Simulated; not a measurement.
# Simulated STM of Fe(100)-(2x1)-I, hollow site, part 4 of 5

What would an STM show on Fe(100)-(2x1)-I, hollow site at several biases?

Plane-wave DFT, PBEsol, built-in PAW (the session's first sound run).

So far, work function, upper face (eV): step 2 (relaxing the slab, PBEsol) 3.53; step 3 (band densities for the images, PBEsol) 3.55; step 4 (another functional: hamiltonian.xc = "r2scan") 3.36.

### Step 5. Another functional: hamiltonian.xc = "rpbe"

This step: plane-wave DFT, RPBE, built-in PAW; Tersoff-Hamann images, but for the change named below.

The geometry is kept and the functional is RPBE; other changes against the main runs: but for the change named below files.

input.yaml reads:

```yaml
crystal:
  lattice:
    - [5.74, 0.0, 0.0]
    - [0.0, 2.87, 0.0]
    - [0.0, 0.0, 24.6160101279]
  atoms:
    - { symbol: Fe, position: [0.0, 0.0, 0.3453037253], spin: 2.5 }
    - { symbol: Fe, position: [0.5, 0.0, 0.3453037253], spin: 2.5 }
    - { symbol: Fe, position: [0.25, 0.5, 0.403599119], spin: 2.5 }
    - { symbol: Fe, position: [0.75, 0.5, 0.403599119], spin: 2.5 }
    - { symbol: Fe, position: [-0.0024317966, 0.0, 0.4588133172], spin: 2.5 }
    - { symbol: Fe, position: [0.5024317966, 0.0, 0.4588133172], spin: 2.5 }
    - { symbol: Fe, position: [0.25, 0.5, 0.5129764935], spin: 2.5 }
    - { symbol: Fe, position: [0.75, 0.5, 0.5158456819], spin: 2.5 }
    - { symbol: Fe, position: [0.003493882, 0.0, 0.5686607474], spin: 2.5 }
    - { symbol: Fe, position: [0.496506118, 0.0, 0.5686607474], spin: 2.5 }
    - { symbol: I, position: [0.25, 0.5, 0.6470637875] }
magnetization:
  spin_polarized: true
kpoints:
  mp_grid: { grid: [10, 20, 1] }
hamiltonian:
  xc: rpbe
scf:
  occupations: { method: fermi_dirac, width: 0.05 }
  convergence: { dr2_threshold: 1.0e-09 }
  n_extra_bands: 23
efield:
  axis: 3
  dipole_correction: true
  ramp_position: 0.97
  ramp_width: 0.06
output:
  band_densities: [{ e_range: [-0.7, 0] }, { e_range: [0, 0.7] }]
  write_potential: true
  write_density: true
  volumetric_format: npy
```

On the command line:

```
> dft run input.yaml --threads 8 --pin off --max-ram 12288MiB --backend cpu --events-out ev --progress --plain --runs-dir out
```

Numbers of over 12 decimals in the logs are rounded to 6 here.

What it wrote:

```text
[...]
Crystal: 11 atoms, lattice volume = 405.519 Å³
Basis set: ecut = 420 eV, 7985 PW (Γ)
Bands: 112, of which v1, the nominal top of the filled ones, is band 89 counted from 1 (88 counted from 0)
Symmetry: 4 space group operations
k-points: 66 of 200
[...]
Starting moments: Σ|m| = 25 μB on 10 of 11 sites
[...]
SCF iter   1: F=—  HF=-52368.703515 eV  |F-HF|=—  |Δ(HF+E_count)|=         —  Δρ=4.64e-2 (↑2.82e-2 ↓4.64e-2)  dr2=6.02e1  dr2_m=4.15e0  M=25.379 μB ∫|m|=25.781 μB  β_m=1.00  ethr=3.10e-3  p=0.000 e·Å  D=4.94e-7 V/Å  ΔV_dip=-0.00 eV  dr2_dipole=4.40e0  V_vac-E_F(+/−)=6.87/6.87 eV  ⟨swp⟩=9.1  Hψ=74666  notcnv=0  defer=78
[...]
SCF iter  17: F=-52370.346656 eV  HF=-52370.346656 eV  |F-HF|=1.46e-10  |Δ(HF+E_count)|=  2.98e-10  Δρ=1.62e-7 (↑1.15e-7 ↓1.62e-7)  dr2=2.07e-10  dr2_m=1.86e-11  M=25.844 μB ∫|m|=27.094 μB  ethr=1.00e-12  p=0.029 e·Å  D=1.30e-2 V/Å  ΔV_dip=-0.32 eV  dr2_dipole=4.81e-12  V_vac-E_F(+/−)=3.35/3.67 eV  ⟨swp⟩=10.6  Hψ=67024  notcnv=0
SCF 1 converged in 17 iterations: F = -52370.346656 eV  dr2 = 2.07e-10
[...]
SCF converged after 17 iterations
Magnetization: 25.8436 μB (101.4218 up, 75.5782 down)
Absolute magnetization: 27.0958 μB (∫|ρ↑−ρ↓|, with the PAW one-centre terms)
[...]
Per-site moments (μB) at R_I (Å): [(3.010256, 1.025266), (3.010256, 1.025266), (2.424123, 1.010920), (2.393265, 1.004154), (2.403470, 1.004154), (2.403470, 1.004154), (2.422697, 1.005040), (2.285382, 0.999124), (2.674784, 0.999124), (2.674784, 0.999124), (0.040038, 1.151021)]
Free energy (F): -52370.346656 eV
[...]
Internal energy: -52370.251166 eV  (E = F + TS)
E sigma→0 (E₀):  -52370.298911 eV
Entropy (-TS):   -0.095490 eV (-8.681 meV/atom)
Fermi energy:    3.980730 eV
Dipole field:    D = 0.013045 V/Å  (p = 0.029234 e·Å, saw-weighted, corrected)
Work function:   Φ+ = 3.3485 eV   Φ− = 3.6696 eV
[...]
--- Band table (eV; the first three rows and the last of 132) ---
  k-point 0 ↑: bands = [... 85 lower, 2.4776, 2.4816, 2.6142, 2.6328, 2.7524, 2.7895, 2.8568, 2.9712, ... 19 higher]
  k-point 1 ↑: bands = [... 85 lower, 2.4948, 2.5761, 2.6416, 2.6572, 2.7575, 2.7917, 2.8461, 2.9655, ... 19 higher]
  k-point 2 ↑: bands = [... 85 lower, 2.5275, 2.6525, 2.6630, 2.7773, 2.7990, 2.8086, 2.8150, 2.9631, ... 19 higher]
  k-point 65 ↓: bands = [... 85 lower, 5.2093, 5.2401, 5.3123, 5.5573, 5.7098, 5.7484, 5.7570, 5.8246, ... 19 higher]
--- Band densities, each state counted as filled ---
  window                                       electrons  max residual (eV)  cut levels
  e_range: [-0.7, 0]                 4.520000 + 4.745000             4.8e-6           0
  e_range: [0, 0.7]                  1.590000 + 5.715000             4.5e-6           0
```

Wall time 5.9 min (8 threads of Arm Neoverse V2, shared host); peak memory 6.2 GiB.

This step gave:

| Property | Result |
| --- | --- |
| energy at zero smearing | -52370.2989 eV |
| total moment | 25.84 μB |
| work function, upper face | 3.348 eV |
| work function, lower face | 3.670 eV |
| dipole along the normal | 0.02923 e·Å |
| decay constant at -0.7 V | 1.079 Å⁻¹ |
| decay constant at +0.7 V | 0.9962 Å⁻¹ |
| step between the vacuum levels | -0.3211 eV |

Tip height over the top atom over a1 and a2. Constant current at the density 9.872e-05 e/Å^3, sample bias -0.7 V.

Ten even steps from '_' (1.77 Å) to '@' (3.37 Å):
```
**##%%@@@@@@@@@@%%##**++--..______..--++
**##%%@@@@@@@@@@%%##**++--::______::--++
**##%%@@@@@@@@@@%%##**++--::______::--++
##%%%%@@@@@@@@@@%%%%##++==::______::==++
##%%%%@@@@@@@@@@%%%%##++==::______::==++
##%%%%@@@@@@@@@@%%%%##**==::..__..::==**
##%%@@@@@@@@@@@@@@%%##**==::..__..::==**
##%%@@@@@@@@@@@@@@%%##**==::..__..::==**
##%%@@@@@@@@@@@@@@%%##**==::..__..::==**
##%%@@@@@@@@@@@@@@%%##**==--..__..--==**
##%%@@@@@@@@@@@@@@%%##**==::..__..::==**
##%%@@@@@@@@@@@@@@%%##**==::..__..::==**
##%%@@@@@@@@@@@@@@%%##**==::..__..::==**
##%%%%@@@@@@@@@@%%%%##**==::..__..::==**
##%%%%@@@@@@@@@@%%%%##++==::______::==++
##%%%%@@@@@@@@@@%%%%##++==::______::==++
**##%%@@@@@@@@@@%%##**++--::______::--++
**##%%@@@@@@@@@@%%##**++--::______::--++
**##%%@@@@@@@@@@%%##**++--..______..--++
**##%%@@@@@@@@@@%%##**++--..______..--++
```
Columns: a1 from 0 to 0.95; rows upwards: a2 from 0 to 0.95.

Tip height over the top atom over a1 and a2. Constant current at the density 9.927e-05 e/Å^3, sample bias -0.7 V, tip polarisation 0.4 along the up spin.

Ten even steps from '_' (1.80 Å) to '@' (3.36 Å):
```
**##%%%%@@@@@@%%%%##**++==::______::==++
**##%%%%@@@@@@%%%%##**++==::______::==++
**##%%@@@@@@@@@@%%##**++==::______::==++
##%%%%@@@@@@@@@@%%%%##++==::..__..::==++
##%%%%@@@@@@@@@@%%%%##**==--..__..--==**
##%%%%@@@@@@@@@@%%%%##**==--..__..--==**
##%%@@@@@@@@@@@@@@%%##**==--..__..--==**
##%%@@@@@@@@@@@@@@%%##**++--......--++**
##%%@@@@@@@@@@@@@@%%##**++--......--++**
##%%@@@@@@@@@@@@@@%%##**++--......--++**
##%%@@@@@@@@@@@@@@%%##**++--......--++**
##%%@@@@@@@@@@@@@@%%##**++--......--++**
##%%@@@@@@@@@@@@@@%%##**==--..__..--==**
##%%%%@@@@@@@@@@%%%%##**==--..__..--==**
##%%%%@@@@@@@@@@%%%%##**==--..__..--==**
##%%%%@@@@@@@@@@%%%%##++==::..__..::==++
**##%%@@@@@@@@@@%%##**++==::______::==++
**##%%%%@@@@@@%%%%##**++==::______::==++
**##%%%%@@@@@@%%%%##**++==::______::==++
**##%%%%@@@@@@%%%%##**++==::______::==++
```
Columns: a1 from 0 to 0.95; rows upwards: a2 from 0 to 0.95.

Tip height over the top atom over a1 and a2. Constant current at the density 1.178e-04 e/Å^3, sample bias +0.7 V.

Ten even steps from '_' (2.21 Å) to '@' (3.33 Å):
```
**##%%@@@@@@@@@@%%##**==--..______..--==
**##%%@@@@@@@@@@%%##**==--..______..--==
**##%%@@@@@@@@@@%%##**==--..______..--==
**##%%@@@@@@@@@@%%##**==--..______..--==
**##%%@@@@@@@@@@%%##**==--..______..--==
**##%%@@@@@@@@@@%%##**++--..______..--++
**##%%@@@@@@@@@@%%##**++--..______..--++
**##%%@@@@@@@@@@%%##**++--..______..--++
**##%%@@@@@@@@@@%%##**++--..______..--++
**##%%@@@@@@@@@@%%##**++--..______..--++
**##%%@@@@@@@@@@%%##**++--..______..--++
**##%%@@@@@@@@@@%%##**++--..______..--++
**##%%@@@@@@@@@@%%##**++--..______..--++
**##%%@@@@@@@@@@%%##**++--..______..--++
**##%%@@@@@@@@@@%%##**==--..______..--==
**##%%@@@@@@@@@@%%##**==--..______..--==
**##%%@@@@@@@@@@%%##**==--..______..--==
**##%%@@@@@@@@@@%%##**==--..______..--==
**##%%@@@@@@@@@@%%##**==--..______..--==
**##%%@@@@@@@@@@%%##**==--..______..--==
```
Columns: a1 from 0 to 0.95; rows upwards: a2 from 0 to 0.95.

Tip height over the top atom over a1 and a2. Constant current at the density 1.267e-04 e/Å^3, sample bias +0.7 V, tip polarisation 0.4 along the up spin.

Values in Å, 12 rows by 16 columns, each cell a mean:
```
2.92 3.08 3.20 3.27 3.29 3.26 3.18 3.06 2.85 2.62 2.37 2.17 2.09 2.20 2.42 2.66
2.94 3.10 3.21 3.28 3.30 3.27 3.20 3.08 2.87 2.64 2.39 2.17 2.09 2.21 2.43 2.68
2.96 3.12 3.23 3.30 3.32 3.29 3.22 3.10 2.89 2.66 2.40 2.18 2.10 2.22 2.45 2.70
2.98 3.14 3.25 3.32 3.34 3.31 3.24 3.12 2.91 2.68 2.42 2.19 2.10 2.23 2.47 2.72
2.99 3.15 3.26 3.33 3.35 3.32 3.25 3.13 2.93 2.69 2.43 2.20 2.11 2.24 2.48 2.74
3.00 3.16 3.27 3.34 3.36 3.33 3.26 3.14 2.93 2.70 2.44 2.20 2.11 2.24 2.48 2.74
2.99 3.16 3.27 3.33 3.36 3.33 3.25 3.13 2.93 2.70 2.44 2.20 2.11 2.24 2.48 2.74
2.98 3.14 3.26 3.32 3.34 3.31 3.24 3.12 2.92 2.69 2.43 2.20 2.10 2.23 2.47 2.73
2.97 3.13 3.24 3.31 3.33 3.30 3.23 3.11 2.90 2.67 2.41 2.19 2.10 2.22 2.45 2.71
2.94 3.11 3.22 3.29 3.31 3.28 3.20 3.08 2.88 2.65 2.39 2.18 2.09 2.21 2.43 2.69
2.92 3.09 3.20 3.27 3.29 3.26 3.19 3.07 2.86 2.63 2.38 2.17 2.09 2.20 2.42 2.67
2.92 3.08 3.20 3.26 3.29 3.26 3.18 3.06 2.85 2.62 2.37 2.17 2.09 2.20 2.41 2.66
```
Columns: a1 from 0 to 0.95; rows upwards: a2 from 0 to 0.95.

Site moment by atom:

```
atom  site moment (μB)
 Fe1              3.01
 Fe2              3.01
 Fe3              2.42
 Fe4              2.39
 Fe5              2.40
 Fe6              2.40
 Fe7              2.42
 Fe8              2.29
 Fe9              2.67
Fe10              2.67
 I11              0.04
```

The work function comes to 3.35 eV, -0.20 eV from the first level.

### Step 6. A changed input

This step: plane-wave DFT, PBEsol, built-in PAW; Tersoff-Hamann images.

A run with a changed input: it repeats the earlier run that gave the images with kpoints.mp_grid.grid from [10, 20, 1] to [3, 5, 1]; its output block differs too.

input.yaml, as its differences from that of step 5:

```diff
@@ -20,5 +20,5 @@
 kpoints:
-  mp_grid: { grid: [10, 20, 1] }
+  mp_grid: { grid: [3, 5, 1] }
 hamiltonian:
-  xc: rpbe
+  xc: pbesol
 scf:
```

What it wrote:

```text
[...]
Crystal: 11 atoms, lattice volume = 405.519 Å³
Basis set: ecut = 420 eV, 7985 PW (Γ)
Bands: 112, of which v1, the nominal top of the filled ones, is band 89 counted from 1 (88 counted from 0)
Symmetry: 4 space group operations
k-points: 6 of 15
[...]
Starting moments: Σ|m| = 25 μB on 10 of 11 sites
[...]
SCF iter   1: F=—  HF=-51915.296759 eV  |F-HF|=—  |Δ(HF+E_count)|=         —  Δρ=4.60e-2 (↑2.90e-2 ↓4.60e-2)  dr2=6.36e1  dr2_m=3.52e0  M=24.322 μB ∫|m|=24.811 μB  β_m=1.00  ethr=3.10e-3  p=0.000 e·Å  D=4.94e-7 V/Å  ΔV_dip=-0.00 eV  dr2_dipole=5.48e0  V_vac-E_F(+/−)=7.01/7.01 eV  ⟨swp⟩=8.8  Hψ=6718  notcnv=0  defer=3
[...]
SCF iter  17: F=-51915.304209 eV  HF=-51915.304209 eV  |F-HF|=2.55e-10  |Δ(HF+E_count)|=  2.33e-10  Δρ=1.58e-7 (↑1.58e-7 ↓1.47e-7)  dr2=3.17e-10  dr2_m=8.41e-12  M=25.025 μB ∫|m|=25.973 μB  ethr=1.00e-12  p=0.031 e·Å  D=1.40e-2 V/Å  ΔV_dip=-0.34 eV  dr2_dipole=2.59e-11  V_vac-E_F(+/−)=3.57/3.91 eV  ⟨swp⟩=10.2  Hψ=5915  notcnv=0
SCF 1 converged in 17 iterations: F = -51915.304209 eV  dr2 = 3.17e-10
[...]
SCF converged after 17 iterations
Magnetization: 25.0248 μB (101.0124 up, 75.9876 down)
Absolute magnetization: 25.9735 μB (∫|ρ↑−ρ↓|, with the PAW one-centre terms)
[...]
Per-site moments (μB) at R_I (Å): [(2.962887, 1.025266), (2.962887, 1.025266), (2.294420, 1.010920), (2.270525, 1.004154), (2.276300, 1.004154), (2.276300, 1.004154), (2.266135, 1.005040), (2.179950, 0.999124), (2.604803, 0.999124), (2.604803, 0.999124), (0.066008, 1.151021)]
Free energy (F): -51915.304209 eV
[...]
Internal energy: -51915.202606 eV  (E = F + TS)
E sigma→0 (E₀):  -51915.253408 eV
Entropy (-TS):   -0.101602 eV (-9.237 meV/atom)
Fermi energy:    3.722335 eV
Dipole field:    D = 0.014001 V/Å  (p = 0.031376 e·Å, saw-weighted, corrected)
Work function:   Φ+ = 3.5651 eV   Φ− = 3.9098 eV
[...]
--- Band table (eV; the first three rows and the last of 12) ---
  k-point 0 ↑: bands = [... 85 lower, 2.2822, 2.2937, 2.4398, 2.4401, 2.5469, 2.5982, 2.6738, 2.7955, ... 19 higher]
  k-point 1 ↑: bands = [... 85 lower, 2.1850, 2.4507, 2.4732, 2.5491, 2.5749, 2.6648, 2.6835, 2.7005, ... 19 higher]
  k-point 2 ↑: bands = [... 85 lower, 2.5184, 2.5220, 2.5483, 2.6149, 2.6590, 2.7023, 2.7114, 2.8018, ... 19 higher]
  k-point 5 ↓: bands = [... 85 lower, 4.9183, 4.9601, 5.0383, 5.1696, 5.2053, 5.2910, 5.3627, 5.4030, ... 19 higher]
--- Band densities, each state counted as filled ---
  window                                       electrons  max residual (eV)  cut levels
  e_range: [-0.7, 0]                 4.066667 + 4.733333             4.0e-6           0
  e_range: [0, 0.7]                  2.400000 + 5.800000             5.0e-6           0
```

Elapsed: 33 s, on 8 threads; peak memory 2.1 GiB; 4.2 min of CPU time.

```
                                                   quantity  this run  earlier run  difference
                             work function, upper face (eV)     3.565        3.551       0.014
                             work function, lower face (eV)     3.910        3.925      -0.016
                              dipole along the normal (e·Å)   0.03138      0.03411     -0.0027
                                          total moment (μB)     25.02        25.36       -0.34
                             decay constant at -0.7 V (Å⁻¹)     1.127        1.114       0.013
               corrugation at -0.7 V, setpoint from 3 Å (Å)     1.256        1.447       -0.19
corrugation at -0.7 V, setpoint from 3 Å, polarised tip (Å)     1.201        1.414       -0.21
                             decay constant at +0.7 V (Å⁻¹)     1.057        1.047       0.010
               corrugation at +0.7 V, setpoint from 3 Å (Å)     1.288        1.211       0.077
```

What moves beyond 0.01 in its unit (for the dipole 0.5 % and 5e-5 e·Å, for corrugations under 0.1 Å a tenth of their size): corrugation at -0.7 V, setpoint from 3 Å, polarised tip (-0.213 Å), corrugation at -0.7 V, setpoint from 3 Å (-0.19 Å), total moment (-0.339 μB), dipole along the normal (-0.00273 e·Å) and corrugation at +0.7 V, setpoint from 3 Å (+0.077 Å), among others.

The change shows in the results, which are not taken further.

(Part 4 of 5 ends here.)

[Logs are printed without paths, hosts, clocks, repeated set-up lines and the standing remarks that a program may print on its own settings, such as how far it seeks lower states.]

[Hosts, paths, dates, database ids (printed as entryN), source tags and the programs' standing remarks are cut or masked in the printed files.]
